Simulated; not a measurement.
**Simulated STM of MoGe2N4, 3 layers, AA'**

Wanted: filled- and empty-state images of MoGe2N4, 3 layers, AA'.

Calculated with an electronic-structure code; plane-wave DFT, PBE-D3(BJ), built-in PAW, in the first sound run; inputs show where later runs differ.

Most raw output is cut from this account.

## 1. The starting structure

The cell holds 21 atoms: 12 N, 6 Ge and 3 Mo. Its edges and angles: a = 3.020 Å, b = 3.020 Å, c = 86.427 Å, α = 90.0°, β = 90.0°, γ = 120.0°. Vacuum lies along c.

Structure file:

```xyz
21
Lattice="3.0200 0.0000 0.0000 -1.5100 2.6154 0.0000 0.0000 0.0000 86.4273" Properties=species:S:1:pos:R:3
N     0.0000    0.0000   29.3500
Ge    0.0000    1.7436   29.9378
N     0.0000    1.7436   31.7778
Mo    0.0000    0.0000   32.9045
N     0.0000    1.7436   34.0313
Ge    0.0000    1.7436   35.8713
N     0.0000    0.0000   36.4591
N     0.0000    1.7436   39.6591
Ge    0.0000    0.0000   40.2469
N     0.0000    0.0000   42.0869
Mo    0.0000    1.7436   43.2136
N     0.0000    0.0000   44.3404
Ge    0.0000    0.0000   46.1804
N     0.0000    1.7436   46.7682
N     0.0000    0.0000   49.9682
Ge    0.0000    1.7436   50.5560
N     0.0000    1.7436   52.3960
Mo    0.0000    0.0000   53.5227
N     0.0000    1.7436   54.6495
Ge    0.0000    1.7436   56.4895
N     0.0000    0.0000   57.0773
```

## 2. Relaxing the slab

The starting cell is a guess, so the in-plane lattice and the atoms are relaxed first, with the slab cut off from its images along the normal.

The input, input.yaml:

```yaml
crystal:
  lattice:
    - [3.02, 0.0, 0.0]
    - [-1.51, 2.6153967194, 0.0]
    - [0.0, 0.0, 86.4272900365]
  atoms:
    - { symbol: "N", position: [0.0, 0.0, 0.3395918117] }
    - { symbol: Ge, position: [0.3333333333, 0.6666666667, 0.3463924891] }
    - { symbol: "N", position: [0.3333333333, 0.6666666667, 0.367682061] }
    - { symbol: Mo, position: [0.0, 0.0, 0.380719427] }
    - { symbol: "N", position: [0.3333333333, 0.6666666667, 0.393756793] }
    - { symbol: Ge, position: [0.3333333333, 0.6666666667, 0.4150463649] }
    - { symbol: "N", position: [0.0, 0.0, 0.4218470423] }
    - { symbol: "N", position: [0.3333333333, 0.6666666667, 0.4588723846] }
    - { symbol: Ge, position: [0.0, 0.0, 0.4656730622] }
    - { symbol: "N", position: [0.0, 0.0, 0.486962634] }
    - { symbol: Mo, position: [0.3333333333, 0.6666666667, 0.5] }
    - { symbol: "N", position: [0.0, 0.0, 0.513037366] }
    - { symbol: Ge, position: [0.0, 0.0, 0.5343269378] }
    - { symbol: "N", position: [0.3333333333, 0.6666666667, 0.5411276154] }
    - { symbol: "N", position: [0.0, 0.0, 0.5781529577] }
    - { symbol: Ge, position: [0.3333333333, 0.6666666667, 0.5849536351] }
    - { symbol: "N", position: [0.3333333333, 0.6666666667, 0.606243207] }
    - { symbol: Mo, position: [0.0, 0.0, 0.619280573] }
    - { symbol: "N", position: [0.3333333333, 0.6666666667, 0.632317939] }
    - { symbol: Ge, position: [0.3333333333, 0.6666666667, 0.6536075109] }
    - { symbol: "N", position: [0.0, 0.0, 0.6604081883] }
  periodic: [true, true, false]
kpoints:
  mp_grid: { grid: [11, 11, 1] }
hamiltonian:
  xc: pbe
  dispersion: d3bj
scf:
  occupations: { method: fermi_dirac, width: 0.05 }
  convergence: { dr2_threshold: 1.0e-09 }
relax:
  f_tol: 0.015
  max_steps: 90
  cell: {}
output:
  write_potential: true
  write_density: true
  volumetric_format: npy
```

On the command line:

```sh
dft run input.yaml --threads 4 --pin off --max-ram 6144MiB --backend cpu --events-out ev --progress --plain --runs-dir out
```

It took 8.9 min on 4 threads of Arm Neoverse V2, shared host; peak memory 2.4 GiB; 34 min of CPU time.

Step by step:

```csv
step,energy less that of the first step (eV),largest force component (eV/Å),volume (Å³)
1,0.0000,1.4699,682.65
2,-0.8024,0.6924,666.09
3,-0.8492,0.2859,670.71
4,-0.8579,0.1243,671.79
5,-0.8594,0.0140,672.90
6,-0.8598,0.0063,672.83
7,-0.8598,0.0029,672.82
8*,-0.8503,0.0032,672.82
9,-0.8505,0.0009,672.67
10*,-0.8503,0.0009,672.67
```

Relaxation steps marked * repeat the geometry before them on a plane-wave basis chosen anew for their cell, so energy and pressure can jump there.

Forces are held to the 12 operations that the run works with; a distortion that breaks them can't arise in this run.

```csv
cell as run,before,after,change
a (Å),3.020,2.998,-0.7 %
b (Å),3.020,2.998,-0.7 %
```

The atoms that moved most (Å, along periodic axes as changes of fractional coordinates times the final cell, across vacuum about the mean position):

```csv
atom,dx,dy,dz,length
N7,0.000,0.000,0.285,0.285
N15,0.000,0.000,-0.285,0.285
Ge16,0.000,0.000,-0.245,0.245
Ge6,0.000,0.000,0.245,0.245
N5,0.000,0.000,0.211,0.211
N17,0.000,0.000,-0.211,0.211
N8,0.000,0.000,-0.161,0.161
N14,0.000,0.000,0.161,0.161
```

The relaxed structure:

```xyz
21
Lattice="2.9978 0.0000 0.0000 -1.4989 2.5962 0.0000 0.0000 0.0000 86.4273" Properties=species:S:1:pos:R:3
N     0.0000    0.0000   29.3023
Ge    0.0000    1.7308   29.9396
N     0.0000    1.7308   31.8149
Mo    0.0000    0.0000   33.0287
N     0.0000    1.7308   34.2421
Ge    0.0000    1.7308   36.1160
N     0.0000    0.0000   36.7443
N     0.0000    1.7308   39.4983
Ge    0.0000    0.0000   40.1266
N     0.0000    0.0000   42.0003
Mo    0.0000    1.7308   43.2136
N     0.0000    0.0000   44.4270
Ge    0.0000    0.0000   46.3007
N     0.0000    1.7308   46.9290
N     0.0000    0.0000   49.6830
Ge    0.0000    1.7308   50.3113
N     0.0000    1.7308   52.1851
Mo    0.0000    0.0000   53.3986
N     0.0000    1.7308   54.6124
Ge    0.0000    1.7308   56.4877
N     0.0000    0.0000   57.1250
```

The lattice constant a goes from 3.020 to 2.998 Å.

## 3. Images and spectra

This step: plane-wave DFT, PBE-D3(BJ), built-in PAW; Tersoff-Hamann images.

In the Tersoff-Hamann model the current follows the density of the states between the Fermi level and the bias, at the tip's place. That density is a faint tail, so the mesh is dense, empty bands are added and converged tightly, and narrow windows give the spectrum.

The cell differs from the one that the last finished run ended in (c 86.427 → 44.823 Å).

The input, input.yaml:

```yaml
crystal:
  lattice:
    - [2.9978475802, 0.0, 0.0]
    - [-1.4989237901, 2.5962121611, 0.0]
    - [0.0, 0.0, 44.8227695759]
  atoms:
    - { symbol: "N", position: [0.0, 0.0, 0.1896357606] }
    - { symbol: Ge, position: [0.3333333333, 0.6666666667, 0.2038549029] }
    - { symbol: "N", position: [0.3333333333, 0.6666666667, 0.2456932814] }
    - { symbol: Mo, position: [0.0, 0.0, 0.2727725938] }
    - { symbol: "N", position: [0.3333333333, 0.6666666667, 0.2998451253] }
    - { symbol: Ge, position: [0.3333333333, 0.6666666667, 0.3416514259] }
    - { symbol: "N", position: [0.0, 0.0, 0.3556687137] }
    - { symbol: "N", position: [0.3333333333, 0.6666666667, 0.4171099557] }
    - { symbol: Ge, position: [0.0, 0.0, 0.4311267456] }
    - { symbol: "N", position: [0.0, 0.0, 0.4729299564] }
    - { symbol: Mo, position: [0.3333333333, 0.6666666667, 0.5] }
    - { symbol: "N", position: [0.0, 0.0, 0.5270700436] }
    - { symbol: Ge, position: [0.0, 0.0, 0.5688732544] }
    - { symbol: "N", position: [0.3333333333, 0.6666666667, 0.5828900443] }
    - { symbol: "N", position: [0.0, 0.0, 0.6443312863] }
    - { symbol: Ge, position: [0.3333333333, 0.6666666667, 0.6583485741] }
    - { symbol: "N", position: [0.3333333333, 0.6666666667, 0.7001548747] }
    - { symbol: Mo, position: [0.0, 0.0, 0.7272274062] }
    - { symbol: "N", position: [0.3333333333, 0.6666666667, 0.7543067186] }
    - { symbol: Ge, position: [0.3333333333, 0.6666666667, 0.7961450971] }
    - { symbol: "N", position: [0.0, 0.0, 0.8103642394] }
kpoints:
  mp_grid: { grid: [24, 24, 1] }
hamiltonian:
  xc: pbe
  dispersion: d3bj
scf:
  occupations: { method: fermi_dirac, width: 0.05 }
  convergence: { dr2_threshold: 1.0e-09 }
  n_extra_bands: 31
efield:
  axis: 3
  dipole_correction: true
  ramp_position: 0.97
  ramp_width: 0.06
output:
  band_densities:
    - { e_range: [-1.0, 0] }
    - { e_range: [-1.5, 0] }
    - { e_range: [-2.5, 0] }
    - { e_range: [0, 1.0] }
    - { e_range: [0, 1.5] }
    - { e_range: [0, 2.5] }
    - { e_range: [-3.0, -2.8] }
    - { e_range: [-2.8, -2.6] }
    - { e_range: [-2.6, -2.4] }
    - { e_range: [-2.4, -2.2] }
    - { e_range: [-2.2, -2.0] }
    - { e_range: [-2.0, -1.8] }
    - { e_range: [-1.8, -1.6] }
    - { e_range: [-1.6, -1.4] }
    - { e_range: [-1.4, -1.2] }
    - { e_range: [-1.2, -1.0] }
    - { e_range: [-1.0, -0.8] }
    - { e_range: [-0.8, -0.6] }
    - { e_range: [-0.6, -0.4] }
    - { e_range: [-0.4, -0.2] }
    - { e_range: [-0.2, 0.0] }
    - { e_range: [0.0, 0.2] }
    - { e_range: [0.2, 0.4] }
    - { e_range: [0.4, 0.6] }
    - { e_range: [0.6, 0.8] }
    - { e_range: [0.8, 1.0] }
    - { e_range: [1.0, 1.2] }
    - { e_range: [1.2, 1.4] }
    - { e_range: [1.4, 1.6] }
    - { e_range: [1.6, 1.8] }
    - { e_range: [1.8, 2.0] }
    - { e_range: [2.0, 2.2] }
    - { e_range: [2.2, 2.4] }
    - { e_range: [2.4, 2.6] }
    - { e_range: [2.6, 2.8] }
    - { e_range: [2.8, 3.0] }
  band_residual_tolerance: 0.0001
  dos: { projected: true, e_range: [-5, 4] }
  write_potential: true
  write_density: true
  volumetric_format: npy
```

Run time: 2.3 min. Hardware: 4 threads; peak memory 3.1 GiB; 9 min of CPU time.

This step gave:

```yaml
dipole_along_the_normal: 2.56e-6 e·Å
decay_constant_at_minus_1_v: 1.207 Å⁻¹
decay_constant_at_minus_1p5_v: 1.213 Å⁻¹
decay_constant_at_minus_2p5_v: 1.332 Å⁻¹
decay_constant_at_plus_1_v: 1.636 Å⁻¹
decay_constant_at_plus_1p5_v: 0.9935 Å⁻¹
decay_constant_at_plus_2p5_v: 1.000 Å⁻¹
```

Tip height over the top atom over a1 and a2. Constant current at the density 3.426e-09 e/Å^3, sample bias +1 V.

Ten even steps from '0' (3.25 Å) to '9' (3.68 Å):
```
001234566777777665432100
012345677788877765432100
123456778888887765432111
234567788999887765432111
345678899999988765432222
456778999999987765433233
567789999999987765433334
567889999999887655433345
677899999999877654433445
678899999998876654444456
778899999988776544444456
778889998887765544344556
777888888777655443344556
677778777766554433344556
667777776665544333344556
566666665554443333344455
555555555444433333344445
444444444444333333344444
333333333344444444443333
222222333344444444433332
111112233444555544433221
000112334455555554433211
000112345566666655432110
000123455667776655432100
```
Columns: a1 from 0 to 0.958; rows upwards: a2 from 0 to 0.958.

Tip height over the top atom over a1 and a2. Constant current at the density 1.651e-06 e/Å^3, sample bias -1.5 V.

Values in Å, 12 rows by 16 columns, each cell a mean:
```
3.524 3.522 3.517 3.511 3.504 3.498 3.493 3.491 3.492 3.494 3.500 3.506 3.513 3.518 3.523 3.524
3.519 3.516 3.510 3.504 3.498 3.493 3.490 3.490 3.492 3.496 3.502 3.508 3.514 3.518 3.520 3.521
3.511 3.507 3.502 3.497 3.492 3.489 3.488 3.489 3.493 3.496 3.502 3.506 3.511 3.513 3.514 3.513
3.502 3.499 3.494 3.491 3.488 3.487 3.487 3.489 3.492 3.496 3.500 3.503 3.505 3.506 3.506 3.505
3.494 3.492 3.490 3.488 3.488 3.487 3.488 3.489 3.491 3.494 3.496 3.497 3.498 3.498 3.497 3.496
3.491 3.491 3.491 3.490 3.490 3.490 3.491 3.490 3.490 3.490 3.491 3.490 3.490 3.490 3.491 3.491
3.492 3.494 3.495 3.496 3.495 3.495 3.494 3.491 3.490 3.488 3.487 3.486 3.486 3.487 3.488 3.490
3.499 3.501 3.503 3.503 3.502 3.500 3.496 3.493 3.489 3.486 3.484 3.484 3.485 3.488 3.492 3.495
3.508 3.510 3.511 3.510 3.507 3.503 3.498 3.493 3.488 3.486 3.485 3.485 3.489 3.493 3.499 3.503
3.517 3.518 3.517 3.515 3.510 3.505 3.499 3.493 3.489 3.487 3.487 3.490 3.495 3.501 3.507 3.512
3.523 3.523 3.521 3.517 3.511 3.505 3.498 3.493 3.490 3.489 3.492 3.496 3.503 3.509 3.516 3.520
3.525 3.524 3.520 3.516 3.508 3.502 3.496 3.492 3.490 3.491 3.496 3.502 3.509 3.515 3.521 3.524
```
Columns: a1 from 0 to 0.958; rows upwards: a2 from 0 to 0.958.

Tip height over the top atom over a1 and a2. Constant current at the density 1.550e-06 e/Å^3, sample bias -1 V.

Ten even steps from '0' (3.486 Å) to '9' (3.521 Å):
```
999876543221122345678999
998766433211123346678999
887665432211223456678899
776654322111223456677888
766543221111223456677777
654432211111223445666666
543322111111223345555555
333221111111223334444444
322211111111222333333333
221111111111122222222222
111111111111111111111111
111222222211111111111111
122222222221111100001111
223333333221110000000111
333444433321110000001112
344555443321100000001123
556666554321100000011234
666666654321100000112345
777777654321100001123456
788877654321110111234567
899887654321111112345678
999987654321111123456789
999987654321111234567899
999877653321112335677899
```
Columns: a1 from 0 to 0.958; rows upwards: a2 from 0 to 0.958.

Tip height over the top atom over a1 and a2. Constant current at the density 4.479e-06 e/Å^3, sample bias -2.5 V.

Values in Å, 12 rows by 16 columns, each cell a mean:
```
3.544 3.539 3.530 3.521 3.508 3.498 3.488 3.484 3.485 3.490 3.501 3.512 3.525 3.534 3.541 3.544
3.534 3.529 3.519 3.510 3.498 3.490 3.485 3.484 3.488 3.495 3.506 3.516 3.526 3.532 3.537 3.537
3.520 3.514 3.505 3.497 3.489 3.484 3.482 3.483 3.490 3.496 3.505 3.513 3.520 3.524 3.525 3.524
3.503 3.498 3.492 3.487 3.482 3.481 3.481 3.483 3.489 3.494 3.500 3.504 3.508 3.510 3.510 3.507
3.489 3.487 3.484 3.483 3.482 3.481 3.482 3.484 3.486 3.488 3.490 3.492 3.493 3.493 3.493 3.491
3.483 3.484 3.485 3.486 3.486 3.486 3.485 3.484 3.482 3.481 3.479 3.479 3.478 3.479 3.480 3.481
3.486 3.490 3.494 3.495 3.495 3.493 3.488 3.484 3.478 3.473 3.470 3.468 3.469 3.471 3.475 3.480
3.498 3.503 3.507 3.507 3.505 3.500 3.491 3.484 3.475 3.469 3.465 3.464 3.467 3.473 3.481 3.489
3.514 3.519 3.521 3.519 3.513 3.505 3.494 3.484 3.473 3.468 3.465 3.467 3.474 3.483 3.495 3.504
3.530 3.533 3.532 3.528 3.519 3.509 3.494 3.484 3.474 3.470 3.471 3.477 3.488 3.499 3.513 3.522
3.541 3.542 3.538 3.531 3.519 3.508 3.494 3.484 3.477 3.476 3.481 3.490 3.504 3.515 3.528 3.536
3.546 3.544 3.537 3.529 3.515 3.504 3.491 3.484 3.481 3.483 3.492 3.502 3.517 3.528 3.538 3.544
```
Columns: a1 from 0 to 0.958; rows upwards: a2 from 0 to 0.958.

Density over a1 and a2. Constant height 3.5 Å over the top atom, sample bias -2.5 V.

Ten even steps from '_' (4.08 × 1e-6 e/Å³) to '@' (5.11 × 1e-6 e/Å³):
```
@@@@@@%%##**++==--::::::::::::--==++**##%%@@@@@@
@@@@%%##**++==----::::::::::----==++**##%%@@@@@@
%%%%##****++==--::::::::::::--==++****##%%%%@@@@
####****++==--::::::::::::::--==++****####%%%%%%
****++++==----::::....::::----==++++****########
++++====----::::......::::----====++++**********
====----::::::........::::::----====++++++++++++
------::::::..........::::::------==============
--::::::::............::::::::------------------
::::::::::..........::::::::::::::::::::::::::::
..::::::::::::::::::::::::......................
..::::::::::::::::::::::........................
..::::::::----::::::::........____________......
::::--------------::::......______________......
------========------::....________________....::
--====++++++====----::....______________....::--
==++++****++++====--::....____________....::--==
++**********++++==--::....__________....::--==++
**########****++==--::....________....::--==++**
##%%%%%%####**++==--::....______....::--==++**##
%%@@@@%%%%##**++==--::............::--==++**##%%
@@@@@@@@%%##**++==--::..........::--==++**##%%@@
@@@@@@@@%%##**++==--::........::--==++**##%%@@@@
@@@@@@%%##**++==----::......::----==++**##%%@@@@
```
Columns: a1 from 0 to 0.958; rows upwards: a2 from 0 to 0.958.

Local density of states 4 A over the top atom against energy, zero at the Fermi level of the run, which the smearing sets inside the gap; values in e/(Å³ eV):

```csv
energy (eV),mean over the cell,over N (atom 21),over Ge (atom 20)
-2.90,1.2e-6,2.0e-6,8.3e-7
-2.70,1.4e-6,1.9e-6,1.2e-6
-2.50,1.9e-6,2.2e-6,1.7e-6
-2.30,1.8e-6,1.9e-6,1.7e-6
-2.10,7.8e-7,8.1e-7,7.6e-7
-1.90,1.2e-7,1.5e-7,1.2e-7
-1.70,1.5e-7,2.0e-7,1.7e-7
-1.50,1.4e-8,2.8e-8,1.2e-8
-1.30,1.3e-8,1.8e-8,1.0e-8
-1.10,1.2e-7,1.3e-7,1.1e-7
-0.90,5.2e-7,5.4e-7,5.1e-7
-0.70,1.5e-6,1.6e-6,1.5e-6
-0.50,2.7e-7,2.8e-7,2.7e-7
-0.30,0,0,0
-0.10,0,0,0
0.10,0,0,0
0.30,0,0,0
0.50,6.9e-11,2.1e-10,1.9e-14
0.70,1.5e-9,1.1e-9,2.4e-9
0.90,1.8e-9,1.6e-10,3.5e-9
1.10,5.3e-9,1.1e-9,8.5e-9
1.30,4.1e-6,4.2e-6,4.1e-6
1.50,5.0e-5,5.2e-5,5.0e-5
1.70,2.1e-5,2.2e-5,2.1e-5
1.90,1.3e-5,1.3e-5,1.3e-5
2.10,7.8e-6,8.5e-6,7.7e-6
2.30,5.1e-6,5.6e-6,5.0e-6
2.50,6.5e-6,7.0e-6,6.7e-6
2.70,1.6e-5,1.6e-5,1.6e-5
2.90,1.7e-5,1.7e-5,1.8e-5
```

States from -1 to 0 eV. Planar mean of the window's density against height over the top atom:

```csv
height over the top atom (Å),planar mean of the window's density (e/Å³)
1.50,1.2e-4
1.75,7.6e-5
2.00,4.6e-5
2.25,2.7e-5
2.50,1.6e-5
2.75,8.9e-6
3.00,5.0e-6
3.25,2.8e-6
3.50,1.5e-6
3.75,8.5e-7
4.00,4.7e-7
4.25,2.5e-7
4.50,1.4e-7
4.75,7.5e-8
5.00,4.1e-8
5.25,2.2e-8
5.50,1.2e-8
5.75,6.5e-9
6.00,3.5e-9
6.25,1.9e-9
6.50,1.0e-9
6.75,5.6e-10
7.00,3.0e-10
```

Projected DOS per atom over height of the atomic layer and energy from the Fermi level. Layers: N Ge N Mo N Ge N N Ge N Mo N Ge N N Ge N Mo N Ge N from below.

Ten even steps from '0' (0.00 states/eV) to '9' (3.34 states/eV), each cell a mean:
```
010201001020100102010
011411001141100114110
000200000020000002000
000300000030000003000
011911001191100119110
011610000161000016110
000200000020000002000
000100000010000001000
000000000000000000000
000000000000000000000
000000000000000000000
000000000000000000000
000100000010000001000
000500000050000005000
000400000030000004000
000000000000000000000
201010220101022010102
403120230313032021304
203230220313022032302
203230330323033032302
101110110111011011101
101110110121011011101
```
Columns: height of the atomic layer (Å) from 8.5 to 36.3 (not evenly spaced); rows upwards: energy from the Fermi level (eV) from -4.97 to 3.92.

Band density in the ca plane at fractional y = 0.667, with atoms of Ge and N and Mo within 0.2 Å of it.

Ten steps, logarithmic in the rise over the least value, from '0' (-0.01 × 1e-2 Å⁻³) to '9' (1.73 × 1e-2 Å⁻³), each cell a mean:
```
00000000000000001122333111135469835421112333
00000000000000001122333101135469835421112333
00000000000000001122221233334448734433321222
00000000000000001112222456666535446666643222
00000000000000001112223257898851279998733322
00000000000000001112223057898851179998732322
00000000000000001112223456766634446677653222
00000000000000001122221234334447734433331122
```
Columns run along c (16.0 Å, from fractional 0.02 to 0.38 of the cell), rows up along a (3.0 Å). Atoms in or near the plane, at fractional coordinates: Ge at (0.20, 0.33), N at (0.25, 0.33), N at (0.30, 0.33), Ge at (0.34, 0.33).

Band density in the ca plane at fractional y = 0.667, with atoms of Ge and N and Mo within 0.2 Å of it.

Values in units of 1e-2 Å⁻³, 5 rows by 16 columns, each cell a mean:
```
0.0 0.0 0.0 0.0 0.0 0.0 0.0 0.1 0.1 0.1 0.5 4.2 0.6 0.1 0.0 0.1
0.0 0.0 0.0 0.0 0.0 0.0 0.0 0.1 0.1 0.2 0.5 2.4 0.5 0.2 0.1 0.1
0.0 0.0 0.0 0.0 0.0 0.0 0.0 0.0 0.2 1.3 1.8 0.3 1.5 1.6 0.3 0.0
0.0 0.0 0.0 0.0 0.0 0.0 0.0 0.0 0.2 1.8 2.5 0.1 2.1 2.4 0.3 0.1
0.0 0.0 0.0 0.0 0.0 0.0 0.0 0.1 0.1 0.4 0.6 1.4 0.6 0.5 0.1 0.1
```
Columns run along c (16.0 Å, from fractional 0.02 to 0.38 of the cell), rows up along a (3.0 Å). Atoms in or near the plane, at fractional coordinates: Ge at (0.20, 0.33), N at (0.25, 0.33), N at (0.30, 0.33), Ge at (0.34, 0.33).

(Part 1 of 2 ends here.)

[Logs are printed without paths, hosts, clocks, repeated set-up lines and the standing remarks that a program may print on its own settings, such as how far it seeks lower states.]

[Hosts, paths, dates, database ids (printed as entryN), source tags and the programs' standing remarks are cut or masked in the printed files.]
